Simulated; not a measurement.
Records of electronic-structure calculations.

```cif
data_beiri6
_symmetry_space_group_name_H-M 'R-3:H'
_symmetry_Int_Tables_number 148
_cell_length_a 6.8778
_cell_length_b 6.8778
_cell_length_c 18.0520
_cell_angle_alpha 90.000
_cell_angle_beta 90.000
_cell_angle_gamma 120.000
_cell_volume 739.52
loop_
_atom_site_label
_atom_site_type_symbol
_atom_site_symmetry_multiplicity
_atom_site_Wyckoff_symbol
_atom_site_fract_x
_atom_site_fract_y
_atom_site_fract_z
_atom_site_occupancy
Ir1 Ir 3 a 0.00000 0.00000 0.00000 1
I1 I 18 f 0.65642 0.00209 0.24892 1
Be1 Be 3 b 0.33333 0.66667 0.16667 1
_calc_subject 'A hypothetical structure for BeIrI6'
_calc_method 'DFT, PBE, plane-wave PAW, files of the set soft_1, scalar-relativistic, no spin, cell and ions relaxed at zero pressure; PAW set soft_1 (and 1 further level or step)'
_calc_program 'unnamed code'
_calc_settings_of_one_run 'cutoff 420 eV, 5×5×5 k-mesh, Fermi-Dirac occupations, smearing width 0.05 eV, PAW set soft 1'
_calc_cost '2 runs, 68 s in all on 4 threads of Arm Neoverse V2, shared host (the runs of this entry)'
_calc_notes 'Bands cross the Fermi level, so it is a metal or semimetal at this level. The electron count is odd, which forces that without spin polarisation or a larger cell. Spin-orbit coupling is left out, which can matter for elements this heavy. The runs have no spin, and magnetism wasn’t tested.'
_calc_space_group_relaxed 'R-3'
_calc_conventional_cell 'a = 6.878, b = 6.878, c = 18.052 Å; α = 90.0°, β = 90.0°, γ = 120.0°'
_calc_volume_per_atom '30.81 Å³ (guess 41.20)'
```

[Logs are printed without paths, hosts, clocks, repeated set-up lines and the standing remarks that a program may print on its own settings, such as how far it seeks lower states.]

[Hosts, paths, dates, database ids (printed as entryN), source tags and the programs' standing remarks are cut or masked in the printed files.]
